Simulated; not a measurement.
# Puckered SnS monolayer in a perpendicular field

What dipole does a perpendicular field induce in the puckered SnS monolayer, and does the gap follow? A positive field points along +c.

Method: plane-wave DFT, PBE-D3(BJ), built-in PAW (set soft_1); PAW set soft_1.

### 1. The structure

The cell holds 4 atoms: 2 Sn and 2 S. Cell: a = 4.300 Å, b = 4.080 Å, c = 36.238 Å, α = 90.0°, β = 90.0°, γ = 90.0°. Vacuum lies along c.

### 2. Relaxing the slab

The starting cell is a guess, so the in-plane lattice and the atoms are relaxed first, with the slab cut off from its images along the normal.

The input, input.yaml:

```yaml
crystal:
  lattice:
    - [4.3, 0.0, 0.0]
    - [0.0, 4.08, 0.0]
    - [0.0, 0.0, 36.2376000003]
  atoms:
    - { symbol: Sn, position: [0.06, 0.0, 0.4636068614] }
    - { symbol: S, position: [0.44, 0.5, 0.466366426] }
    - { symbol: S, position: [0.94, 0.0, 0.533633574] }
    - { symbol: Sn, position: [0.56, 0.5, 0.5363931386] }
  periodic: [true, true, false]
kpoints:
  mp_grid: { grid: [8, 8, 1] }
hamiltonian:
  xc: pbe
  dispersion: d3bj
  pseudopotentials: { kind: paw, paw: { folder: soft_1 } }
scf:
  occupations: { method: fermi_dirac, width: 0.05 }
  convergence: { dr2_threshold: 1.0e-09 }
relax:
  f_tol: 0.004
  max_steps: 90
  cell: {}
output:
  write_potential: true
  write_density: true
  volumetric_format: npy
```

Run with:

```console
$ dft run input.yaml --threads 2 --pin off --max-ram 3072MiB --backend cpu --events-out ev --progress --plain --runs-dir out
```

Numbers of over 12 decimals in the logs are rounded to 6 here.

The program printed:

```text
Warning: relax.cell: scf.convergence.dr2_threshold = 1e-9 eV is looser than the 2.50455619898e-10 eV advised for a relaxation that steers and ends on the stress (1e-10 eV for each atom of the cell: 4, times the square of relax.cell.stress_2d_tol = 0.05 N/m over 12.6 Å (the atoms' height at the walk's start and 5 Å past either face), 3.956e-2 GPa, over a crystal's default 0.05). What an SCF threshold leaves in a stress goes as its square root, and in the free energy as the threshold itself, and one threshold admits the most on a small cell: [figures from the program's tests cut] Set scf.convergence.dr2_threshold to 2.50455619898e-10 eV or tighter. [rest of the remark cut]
Engine: dft, aarch64-unknown-linux-gnu
Pseudopotentials: kind: paw
Pseudopotential: Sn, paw, valence charge 14, recommended cutoff 420 eV (normal), soft_1/Sn.paw
Pseudopotential: S, paw, valence charge 6, recommended cutoff 420 eV (normal), soft_1/S.paw
Functional definition: PBE
  parameter kappa = 0.804
  parameter beta = 0.066725
  exchange = pbe_x(kappa = kappa, mu = beta*pi^2/3)
  correlation = pbe_c(beta = beta)
Crystal: 4 atoms, lattice volume = 635.752 Å³
Basis set: ecut = 420 eV, 12427 PW (Γ), exchange–correlation on 60×60×486 points (8 copies of the dense FFT grid, shifted against one another)
Bands: 24, of which v1, the nominal top of the filled ones, is band 20 counted from 1 (19 counted from 0)
Symmetry: 4 space group operations
Space group: Pmn21 (ITA 31), of the structure as read, at distance tolerance 8.6e-5 Å
k-points: 25 of 64 (time reversal used)
Non-local potential: Sn, projectors of the file, l = 0: 2, l = 1: 2, l = 2: 2, l = 3: 1
Non-local potential: S, projectors of the file, l = 0: 2, l = 1: 2, l = 2: 1
PAW form: soft (Blöchl's): semilocal exchange-correlation on the pseudo side does not see the compensation charge
PAW one-centre angular grid: Sn, 590 points (default); XC on 64 Gauss nodes
PAW one-centre angular grid: S, 110 points (default); XC on 64 Gauss nodes
Initial density: superposition of atomic densities (neutral atoms: chi_scale 0, normalization atom)
Initial wavefunctions: pseudopotential atomic-orbital guess
Functional: x = pbe(κ = 0.804, μ = 0.219515), c = pbe(β = 0.066725)
SCF iter   1: F=—  HF=-13855.840025 eV  |F-HF|=—  |Δ(HF+E_count)|=         —  Δρ=1.45e-2  dr2=2.76e0  ethr=3.10e-3  ⟨swp⟩=14.2  Hψ=4545  notcnv=0
preconditioner: auto → Resta (q_TF=auto, 1.721 Å⁻¹)  ε∞=1.3  [insulator: Δε(μ)=1.950 eV  Ē_g=16.066 eV  σ=0.050 eV  W_gap=1.00  n_scr=58 (ndim 8)  ℏωp=9.3 eV  f_vac=0.790  D(μ)=0.00/eV (n_scr^D=0)  ε∞_Penn≈1.3  vacuum switching on, ρ_ref=1.9e-2 e/Å³]
SCF iter   2: F=—  HF=-13855.118685 eV  |F-HF|=—  |Δ(HF+E_count)|=   7.21e-1  Δρ=6.63e-3  dr2=2.86e-1  ethr=3.10e-3  ⟨swp⟩=4.2  Hψ=1397  notcnv=0
SCF iter   3: F=—  HF=-13855.068396 eV  |F-HF|=—  |Δ(HF+E_count)|=   5.03e-2  Δρ=2.84e-3  dr2=4.28e-2  ethr=7.16e-4  ⟨swp⟩=3.4  Hψ=1204  notcnv=0
SCF iter   4: F=—  HF=-13855.071398 eV  |F-HF|=—  |Δ(HF+E_count)|=   3.00e-3  Δρ=8.26e-4  dr2=7.90e-3  ethr=1.07e-4  ⟨swp⟩=3.2  Hψ=1215  notcnv=0
SCF iter   5: F=—  HF=-13855.070495 eV  |F-HF|=—  |Δ(HF+E_count)|=   9.03e-4  Δρ=2.37e-4  dr2=2.84e-4  ethr=1.97e-5  ⟨swp⟩=3.4  Hψ=1401  notcnv=0
SCF iter   6: F=—  HF=-13855.070515 eV  |F-HF|=—  |Δ(HF+E_count)|=   1.92e-5  Δρ=4.96e-5  dr2=1.52e-5  ethr=7.11e-7  ⟨swp⟩=3.1  Hψ=1296  notcnv=0
SCF iter   7: F=—  HF=-13855.070515 eV  |F-HF|=—  |Δ(HF+E_count)|=   7.52e-7  Δρ=1.69e-5  dr2=1.20e-6  ethr=3.81e-8  ⟨swp⟩=3.3  Hψ=1324  notcnv=0
SCF iter   8: F=—  HF=-13855.070606 eV  |F-HF|=—  |Δ(HF+E_count)|=   9.06e-5  Δρ=3.09e-6  dr2=4.10e-8  ethr=3.00e-9  ⟨swp⟩=3.3  Hψ=1220  notcnv=0
SCF iter   9: F=—  HF=-13855.070606 eV  |F-HF|=—  |Δ(HF+E_count)|=   7.74e-8  Δρ=5.95e-7  dr2=1.42e-9  ethr=1.02e-10  ⟨swp⟩=3.3  Hψ=1303  notcnv=0
SCF iter  10: F=-13855.070606 eV  HF=-13855.070606 eV  |F-HF|=1.82e-11  |Δ(HF+E_count)|=   1.33e-9  Δρ=1.39e-7  dr2=9.79e-11  ethr=2.50e-12  ⟨swp⟩=12.6  Hψ=5076  notcnv=0
SCF 1 converged in 10 iterations: F = -13855.070606 eV  dr2 = 9.79e-11
  greatest PAW one-centre occupation: 0.992 electrons in one spin orbital (limit 2), on the Sn atom at site 3 (counted from 0), in its partial waves of l = 2
relax step   1: F+E_penalty+E_count = -13855.07060599 eV  Δ(F+E_penalty+E_count) = +0.000e0 eV  max|allowed force component| = 6.262e-1 eV/Å  Δτ_max = 0.0000 Å  P = +1.926 N/m  Ω = 635.752 Å³  fix = [c, alpha, beta]  reactions: c +0.000 N/m  (10 SCF iters, accepted)
Crystal: 4 atoms, lattice volume = 637.365 Å³
Basis set: ecut = 420 eV, 12435 PW (Γ), exchange–correlation on 60×60×486 points (8 copies of the dense FFT grid, shifted against one another)
Initial density: handed on by an earlier stage of this run
Initial wavefunctions: those handed on with the density
iter 1 solved again at ethr=4.35e-4 eV; its pass at ethr=3.10e-3 eV (dr2=1.74e-1 eV) is discarded
SCF iter   1: F=—  HF=-13855.258787 eV  |F-HF|=—  |Δ(HF+E_count)|=         —  Δρ=4.00e-3  dr2=1.79e-1  ethr=4.35e-4  ⟨swp⟩=2.0  Hψ=5432  notcnv=0
preconditioner: auto → Resta (q_TF=auto, 1.720 Å⁻¹)  ε∞=1.7  [insulator: Δε(μ)=1.656 eV  Ē_g=7.948 eV  σ=0.050 eV  W_gap=1.00  n_scr=58 (ndim 8)  ℏωp=6.6 eV  f_vac=0.794  D(μ)=0.00/eV (n_scr^D=0)  ε∞_Penn≈1.7  vacuum switching on, ρ_ref=4.6e-3 e/Å³]
SCF iter   2: F=—  HF=-13855.224878 eV  |F-HF|=—  |Δ(HF+E_count)|=   3.39e-2  Δρ=2.41e-3  dr2=3.43e-2  ethr=4.35e-4  ⟨swp⟩=4.4  Hψ=1458  notcnv=0
SCF iter   3: F=—  HF=-13855.222312 eV  |F-HF|=—  |Δ(HF+E_count)|=   2.57e-3  Δρ=1.03e-3  dr2=6.66e-3  ethr=8.58e-5  ⟨swp⟩=3.7  Hψ=1259  notcnv=0
SCF iter   4: F=—  HF=-13855.222321 eV  |F-HF|=—  |Δ(HF+E_count)|=   9.62e-6  Δρ=1.84e-4  dr2=1.63e-4  ethr=1.67e-5  ⟨swp⟩=2.5  Hψ=957  notcnv=0
SCF iter   5: F=—  HF=-13855.222395 eV  |F-HF|=—  |Δ(HF+E_count)|=   7.33e-5  Δρ=4.66e-5  dr2=1.39e-5  ethr=4.08e-7  ⟨swp⟩=3.3  Hψ=1344  notcnv=0
SCF iter   6: F=—  HF=-13855.222485 eV  |F-HF|=—  |Δ(HF+E_count)|=   8.99e-5  Δρ=1.59e-5  dr2=1.84e-6  ethr=3.48e-8  ⟨swp⟩=3.5  Hψ=1310  notcnv=0
SCF iter   7: F=—  HF=-13855.222572 eV  |F-HF|=—  |Δ(HF+E_count)|=   8.72e-5  Δρ=3.84e-6  dr2=8.44e-8  ethr=4.60e-9  ⟨swp⟩=3.4  Hψ=1320  notcnv=0
SCF iter   8: F=—  HF=-13855.222572 eV  |F-HF|=—  |Δ(HF+E_count)|=   3.36e-8  Δρ=9.84e-7  dr2=6.25e-9  ethr=2.11e-10  ⟨swp⟩=2.7  Hψ=1290  notcnv=0
SCF iter   9: F=-13855.222572 eV  HF=-13855.222572 eV  |F-HF|=1.53e-10  |Δ(HF+E_count)|=   4.59e-9  Δρ=2.30e-7  dr2=4.91e-10  ethr=2.50e-12  ⟨swp⟩=13.3  Hψ=5480  notcnv=0
SCF 2 converged in 9 iterations: F = -13855.222572 eV  dr2 = 4.91e-10
[...]
preconditioner: auto → Resta (q_TF=auto, 1.720 Å⁻¹)  ε∞=1.7  [insulator: Δε(μ)=1.657 eV  Ē_g=7.955 eV  σ=0.050 eV  W_gap=1.00  n_scr=58 (ndim 8)  ℏωp=6.6 eV  f_vac=0.799  D(μ)=0.00/eV (n_scr^D=0)  ε∞_Penn≈1.7  vacuum switching on, ρ_ref=4.6e-3 e/Å³]
SCF iter   2: F=—  HF=-13855.239612 eV  |F-HF|=—  |Δ(HF+E_count)|=   1.17e-3  Δρ=3.75e-4  dr2=8.79e-4  ethr=1.31e-5  ⟨swp⟩=3.2  Hψ=1166  notcnv=0
SCF iter   3: F=—  HF=-13855.239508 eV  |F-HF|=—  |Δ(HF+E_count)|=   1.03e-4  Δρ=1.54e-4  dr2=1.87e-4  ethr=2.20e-6  ⟨swp⟩=3.0  Hψ=968  notcnv=0
SCF iter   4: F=—  HF=-13855.239498 eV  |F-HF|=—  |Δ(HF+E_count)|=   1.05e-5  Δρ=3.57e-5  dr2=6.80e-6  ethr=4.67e-7  ⟨swp⟩=2.8  Hψ=943  notcnv=0
SCF iter   5: F=—  HF=-13855.239536 eV  |F-HF|=—  |Δ(HF+E_count)|=   3.86e-5  Δρ=7.89e-6  dr2=3.30e-7  ethr=1.70e-8  ⟨swp⟩=3.1  Hψ=1293  notcnv=0
SCF iter   6: F=—  HF=-13855.239624 eV  |F-HF|=—  |Δ(HF+E_count)|=   8.74e-5  Δρ=1.48e-6  dr2=1.61e-8  ethr=8.26e-10  ⟨swp⟩=3.6  Hψ=1315  notcnv=0
SCF iter   7: F=-13855.239624 eV  HF=-13855.239624 eV  |F-HF|=7.55e-10  |Δ(HF+E_count)|=   7.44e-9  Δρ=3.81e-7  dr2=9.41e-10  ethr=2.50e-12  ⟨swp⟩=11.6  Hψ=6096  notcnv=0
SCF 3 converged in 7 iterations: F = -13855.239624 eV  dr2 = 9.41e-10
relax step   3: F+E_penalty+E_count = -13855.23962380 eV  Δ(F+E_penalty+E_count) = -1.705e-2 eV  max|allowed force component| = 7.091e-2 eV/Å  Δτ_max = 0.0336 Å  P = +0.045 N/m  Ω = 638.038 Å³  energy of the carried Pulay correction = -3.481e-5 eV  fix = [c, alpha, beta]  reactions: c +0.000 N/m  (7 SCF iters, accepted)
[...]
relax step   4: F+E_penalty+E_count = -13855.24156226 eV  Δ(F+E_penalty+E_count) = -1.938e-3 eV  max|allowed force component| = 4.258e-2 eV/Å  Δτ_max = 0.0147 Å  P = -0.101 N/m  Ω = 643.889 Å³  energy of the carried Pulay correction = -1.234e-4 eV  fix = [c, alpha, beta]  reactions: c +0.000 N/m  (7 SCF iters, accepted)
[...]
relax step   5: F+E_penalty+E_count = -13855.24234561 eV  Δ(F+E_penalty+E_count) = -7.834e-4 eV  max|allowed force component| = 6.379e-3 eV/Å  Δτ_max = 0.0109 Å  P = -0.056 N/m  Ω = 644.483 Å³  energy of the carried Pulay correction = -1.323e-4 eV  fix = [c, alpha, beta]  reactions: c +0.000 N/m  (7 SCF iters, accepted)
[...]
relax step   6: F+E_penalty+E_count = -13855.24260760 eV  Δ(F+E_penalty+E_count) = -2.620e-4 eV  max|allowed force component| = 7.806e-3 eV/Å  Δτ_max = 0.0040 Å  P = +0.040 N/m  Ω = 642.899 Å³  energy of the carried Pulay correction = -1.084e-4 eV  fix = [c, alpha, beta]  reactions: c +0.000 N/m  (6 SCF iters, accepted)
[...]
relax step   7: F+E_penalty+E_count = -13855.24268395 eV  Δ(F+E_penalty+E_count) = -7.635e-5 eV  max|allowed force component| = 1.756e-3 eV/Å  Δτ_max = 0.0018 Å  P = -0.007 N/m  Ω = 643.710 Å³  energy of the carried Pulay correction = -1.207e-4 eV  fix = [c, alpha, beta]  reactions: c +0.000 N/m  (6 SCF iters, accepted)
Initial wavefunctions: pseudopotential atomic-orbital guess (no wavefunctions were taken with the density)
iter 1 solved again at ethr=1.48e-6 eV; its pass at ethr=3.10e-3 eV (dr2=5.91e-4 eV) is discarded
SCF iter   1: F=—  HF=-13855.242544 eV  |F-HF|=—  |Δ(HF+E_count)|=         —  Δρ=1.24e-5  dr2=1.35e-7  ethr=1.48e-6  ⟨swp⟩=5.6  Hψ=6676  notcnv=0
eigensolver tolerance schedule: the retry pair's looser diagonalisation over-reported the residual by 4386.93 of it (diagonalisation noise at an unbounded share of the residual, at the tolerance the schedule requests for it); recorded, not acted on — ethr = c·dr2/N_el stays at c = 1.0e-1
SCF iter   2: F=—  HF=-13855.242732 eV  |F-HF|=—  |Δ(HF+E_count)|=   1.88e-4  Δρ=6.20e-6  dr2=6.69e-8  ethr=3.36e-10  ⟨swp⟩=5.0  Hψ=2104  notcnv=0
SCF iter   3: F=—  HF=-13855.242779 eV  |F-HF|=—  |Δ(HF+E_count)|=   4.71e-5  Δρ=2.77e-6  dr2=5.63e-9  ethr=1.67e-10  ⟨swp⟩=3.4  Hψ=1398  notcnv=0
SCF iter   4: F=-13855.242804 eV  HF=-13855.242800 eV  |F-HF|=4.65e-6  |Δ(HF+E_count)|=   2.09e-5  Δρ=8.33e-7  dr2=7.30e-10  ethr=2.50e-12  ⟨swp⟩=14.2  Hψ=6097  notcnv=0
SCF 8 converged in 4 iterations: F = -13855.242804 eV  dr2 = 7.30e-10
relax step   8: F+E_penalty+E_count = -13855.24280439 eV  Δ(F+E_penalty+E_count) = -1.204e-4 eV  max|allowed force component| = 1.793e-3 eV/Å  Δτ_max = 0.0000 Å  P = -0.007 N/m  Ω = 643.710 Å³  fix = [c, alpha, beta]  reactions: c +0.000 N/m  stress off target by 1.79e-2 N/m on what of the cell is left free  SCF on the basis re-selected at this cell (its energy is not comparable with the rows above)  (4 SCF iters)
basis re-selected at this cell: Δ(F+E_penalty+E_count) = -1.204e-4 eV, ΔP = -0.000 N/m vs the last step (what re-selecting the basis moved, of the pressure what is left beyond the Pulay correction that the steps carried, after the strain that the cell walked since its last selection, with what the two solves' SCF thresholds leave and, on support functions, any second-order correction that the steps lacked; it is no m [...]
WARN: The input density's exchange-correlation potential varies sharply where the density is thin. Do not read a vacuum level from v_tot or v_xc, or from such a field of the output density. On a cell that repeats whose density bears no net charge and no dipole along the vacuum's axis use v_es (v_loc + v_h of the components); under efield.dipole_correction with no amplitude use v_es + v_field, which holds any external [...]
SCF converged after 4 iterations
Free energy (F): -13855.242804 eV
Harris-Foulkes:  -13855.242800 eV  (|F-HF|=4.65e-6)
Internal energy: -13855.242804 eV  (E = F + TS)
E sigma→0 (E₀):  -13855.242804 eV
Fermi energy:    -3.886523 eV
--- Per-component energies (eV) ---
  E_band       = -702.766566
  E_kinetic    = 541.265479
  E_local      = -62843.016253  (includes V_loc(G=0)·N_el)
  E_nonlocal   = 359.123245
  E_hartree    = 31112.453239
  E_xc         = -427.729547
  E_vxc        = -322.884348  (∫ρ·V_xc dr)
  E_paw        = -9953.217680  (= ΣΔE_a)
  E_vpaw       = -662.164789  (= ΣTr[D̂ρ^β])
  E_aug_tail   = 0.000591  (compensation charges beyond the density's cutoff)
  E_ewald      = 27356.775461
  E_disp       = -0.897339  (pairwise vdW)
  E_smearing   = -0.000000  (= −TS)
  E_closure    = -0.000000  (closes the sum)
  Σ components = -13855.242804   (vs F -13855.242804, Δ=0.00e0)
--- Forces (eV/Å), atoms counted from 1 ---
  atom   1  Sn    -0.00041136    -0.00000000     0.00179309
  atom   2  S      0.00041403     0.00000000     0.00053288
  atom   3  S      0.00041403     0.00000000    -0.00053288
  atom   4  Sn    -0.00041136    -0.00000000    -0.00179309
  max |Σ_I F_I| component: 5.32e-6 eV/Å
--- 2D stress c σ (N/m, compression-positive) ---
        0.003185      -0.000000       0.000000
       -0.000000      -0.017873      -0.000000
        0.000000       0.000000       0.000000
  P = ½ c Tr σ = -0.0073 N/m
--- Band table (eV; the first three rows and the last of 25) ---
  k-point 0: bands = [... 16 lower, -7.5517, -6.2665, -6.1776, -4.7321, -2.9402, -1.3986, -0.9960, -0.7246]
  k-point 1: bands = [... 16 lower, -7.4302, -6.2471, -5.9437, -4.8288, -2.8039, -1.2460, -1.0826, -0.9422]
  k-point 2: bands = [... 16 lower, -7.1106, -6.1987, -5.4886, -5.1070, -2.4105, -2.3277, -1.2953, -1.0353]
  k-point 24: bands = [... 16 lower, -7.7718, -7.7718, -5.9845, -5.9845, -1.1736, -1.1736, -0.3791, -0.3791]
  the weakly bound empty levels are not read free of the cell's end (no_gap_told)
--- Relaxed structure (7 steps of the walk, 7 accepted, 1 SCFs on fresh bases) ---
  F+E_penalty+E_count = -13855.24280439 eV   max|allowed force component| = 1.793e-3 eV/Å   (the final SCF, on the basis selected at the relaxed cell)
  cell:  # Å, volume = 643.7102 Å³
    - [4.380296, 0.0, 0.0]
    - [0.0, 4.055342, 0.0]
    - [0.0, 0.0, 36.2376000003]
  atoms:
    - { symbol: Sn, position: [0.049214, 0, 0.459321] }
    - { symbol: S, position: [0.450786, 0.500000, 0.470052] }
    - { symbol: S, position: [0.950786, 0, 0.529948] }
    - { symbol: Sn, position: [0.549214, 0.500000, 0.540679] }
```

It took 2 min on 2 threads of Arm Neoverse V2, shared host; peak memory 0.81 GiB; 3.9 min of CPU time.

Relaxation path:

| step | energy less that of the first step (eV) | largest force component (eV/Å) | volume (Å³) |
| --- | --- | --- | --- |
| 1 | 0.0000 | 0.6262 | 635.75 |
| 2 | -0.1520 | 0.2813 | 637.36 |
| 3 | -0.1690 | 0.0709 | 638.04 |
| 4 | -0.1710 | 0.0426 | 643.89 |
| 5 | -0.1717 | 0.0064 | 644.48 |
| 6 | -0.1720 | 0.0078 | 642.90 |
| 7 | -0.1721 | 0.0018 | 643.71 |
| 8* | -0.1722 | 0.0018 | 643.71 |

Relaxation steps marked * repeat the geometry before them on a plane-wave basis chosen anew for their cell, so energy and pressure can jump there.

Forces are held to the 4 operations that the run works with; a distortion that breaks them can't arise in this run.

| cell as run | before | after | change |
| --- | --- | --- | --- |
| a (Å) | 4.300 | 4.380 | +1.9 % |
| b (Å) | 4.080 | 4.055 | -0.6 % |

The atoms that moved most (Å, along periodic axes as changes of fractional coordinates times the final cell, across vacuum about the mean position):

| atom | dx | dy | dz | length |
| --- | --- | --- | --- | --- |
| Sn1 | -0.047 | 0.000 | -0.155 | 0.162 |
| Sn4 | -0.047 | 0.000 | 0.155 | 0.162 |
| S2 | 0.047 | 0.000 | 0.134 | 0.142 |
| S3 | 0.047 | 0.000 | -0.134 | 0.142 |

The relaxed structure:

```xyz
4
Lattice="4.3803 0.0000 0.0000 0.0000 4.0553 0.0000 0.0000 0.0000 36.2376" Properties=species:S:1:pos:R:3
Sn    0.2156    0.0000   16.6447
S     1.9746    2.0277   17.0336
S     4.1647    0.0000   19.2040
Sn    2.4057    2.0277   19.5929
```

The lattice constant a goes from 4.300 to 4.380 Å.

(Part 1 of 2 ends here.)

[Logs are printed without paths, hosts, clocks, repeated set-up lines and the standing remarks that a program may print on its own settings, such as how far it seeks lower states.]

[Hosts, paths, dates, database ids (printed as entryN), source tags and the programs' standing remarks are cut or masked in the printed files.]

[Maps of the electrostatic potential energy from the program leave out the sawtooth potential of an applied field or a dipole correction, so their vacuum need not be flat; planar profiles and work functions include it.]
